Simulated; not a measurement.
# Vacuum-equivalent thickness of LiF (001) on Au(100): the thickest film from the thinner ones

Seen from outside, a film on a metal acts as a bare conductor whose surface lies some depth under the film's top atom. That depth, the vacuum-equivalent thickness, grows by 1/ε for each ångström of film, and with a second plate at a distance g over the top atom the capacitance per area is ε₀/(depth + g).

How it was computed: unnamed code, plane waves with PAW datasets (the program's set soft_2), LDA; the metal is strained to the film, film and upper metal layers are relaxed, then all atoms are held in weak fields of both signs. The metal's strain is −1.2 %. Thickness counts from the metal's top layer to the film's top atom, a unit is one layer or cell of the film, and a negative depth puts the surface over the top atom.

```tsv
run	film thickness (Å)	vacuum-equivalent thickness (Å)
2 units	4.68	0.97
3 units	6.59	1.87
5 units	10.43	?
```

**Question.** What value belongs in the row marked “?”, and how far can the other rows tell?

Two rows fix a line: slope = (1.87 − 0.97) / (6.59 − 4.68) = 0.4712, intercept −1.2352. Read as 1/ε, the slope gives ε = 2.12, a value for these thin layers on the metal that need not be the bulk's; the intercept holds the interface and the free surface together. At 10.43 it gives 0.4712 × 10.43 + (−1.2352) = 3.68 Å, beyond the rows fitted. Rounding of the rows alone allows about ±0.037 Å there; two rows can't show whether the line holds.

The run itself gives 3.71 Å: a miss of +0.03 Å, or 0.8 % of the value. The added layers screen about alike. The thickest film's runs carry a warning of charge in the vacuum, or the film sits far off the metal, so its value is in doubt and may hold much of the miss.

Caveats: Electronic screening alone; one registry and one strain. The thinnest film, one unit, is left out, and so are series whose thinner films have charge in the vacuum or float off the metal.

Measured cost of this study's runs, whether or not they are used above (LDA, k-mesh 12×12×1, cutoff 420 eV), all on 4 threads of Arm Neoverse V1, shared host:

| run | formula | atoms | runs | wall time |
| --- | --- | --- | --- | --- |
| relaxation of atoms | Au | 4 | 1 | 24 s |
| relaxation of atoms | LiAu4F | 6 | 3 | 26 to 45 s each |
| SCF | LiAu4F | 6 | 2 | 12 s each |
| relaxation of atoms and DOS | LiAu2F | 8 | 1 | 76 s |
| SCF | LiAu2F | 8 | 2 | 15 to 16 s each |
| relaxation of atoms | LiAu2F | 8 | 2 | 40 to 43 s each |
| relaxation of atoms | Li3Au4F3 | 10 | 3 | 47 to 98 s each |
| SCF | Li3Au4F3 | 10 | 2 | 21 to 23 s each |
| relaxation of atoms | Li5Au4F5 | 14 | 3 | 85 s to 2.6 min each |
| SCF | Li5Au4F5 | 14 | 2 | 39 to 40 s each |

[Logs are printed without paths, hosts, clocks, repeated set-up lines and the standing remarks that a program may print on its own settings, such as how far it seeks lower states.]
